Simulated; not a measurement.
# A thicker film of CaO (110) from two thinner ones

In a field along its normal an insulating film takes a dipole p. Written as a length, p/(ε₀AE), it should grow by 1 − 1/ε for each ångström added.

How it was computed: unnamed code, plane waves with PAW datasets (the program's set soft_2), PBEsol; rocksalt films relaxed at a bulk in-plane lattice constant near the measured one, then held in weak fields of both signs with a dipole correction (A is the cell's area, E the outer field).

```tsv
run	distance between the outer atoms (Å)	p/(ε₀AE) (Å)
5 units	6.487	7.355
8 units	11.520	11.006
12 units	18.227	?
```

**Question.** What value belongs in the row marked “?”, and how far can the other rows tell?

Two rows fix a line: slope = (11.006 − 7.355) / (11.520 − 6.487) = 0.7254, intercept 2.6494. That slope means ε = 1/(1 − 0.7254) = 3.64. At 18.227 it gives 0.7254 × 18.227 + 2.6494 = 15.871 Å, beyond the rows fitted. Rounding of the rows alone allows about ±0.003 Å there; two rows can't show whether the line holds.

The run itself gives 15.973 Å: a miss of +0.102 Å, or 0.6 % of the value. The length is met to within 1 %, though ε is more sensitive than the length: the two thickest films give ε = 3.85.

Caveats: This is the electronic response alone. A unit is one step of the cut along the normal (a plane, a pair of planes or a cell), and the layers relax along it, away from their bulk spacing where the functional's lattice constant differs from the one held.

Wall times in the study that this comes from, which may hold more runs than are used here (PBEsol, CaO, k-mesh 8×6×1, cutoff 420 eV), all on 4 threads of Arm Neoverse V1, shared host:

| run | atoms | runs | wall time |
| --- | --- | --- | --- |
| relaxation of atoms | 10 | 3 | 48 to 56 s each |
| SCF | 10 | 3 | 14 to 18 s each |
| relaxation of atoms | 16 | 1 | 2.3 min |
| SCF | 16 | 3 | 35 to 42 s each |
| relaxation of atoms | 24 | 3 | 3.4 to 4.7 min each |
| SCF and DOS | 24 | 1 | 81 s |
| SCF | 24 | 2 | 94 to 96 s each |

[Logs are printed without paths, hosts, clocks, repeated set-up lines and the standing remarks that a program may print on its own settings, such as how far it seeks lower states.]
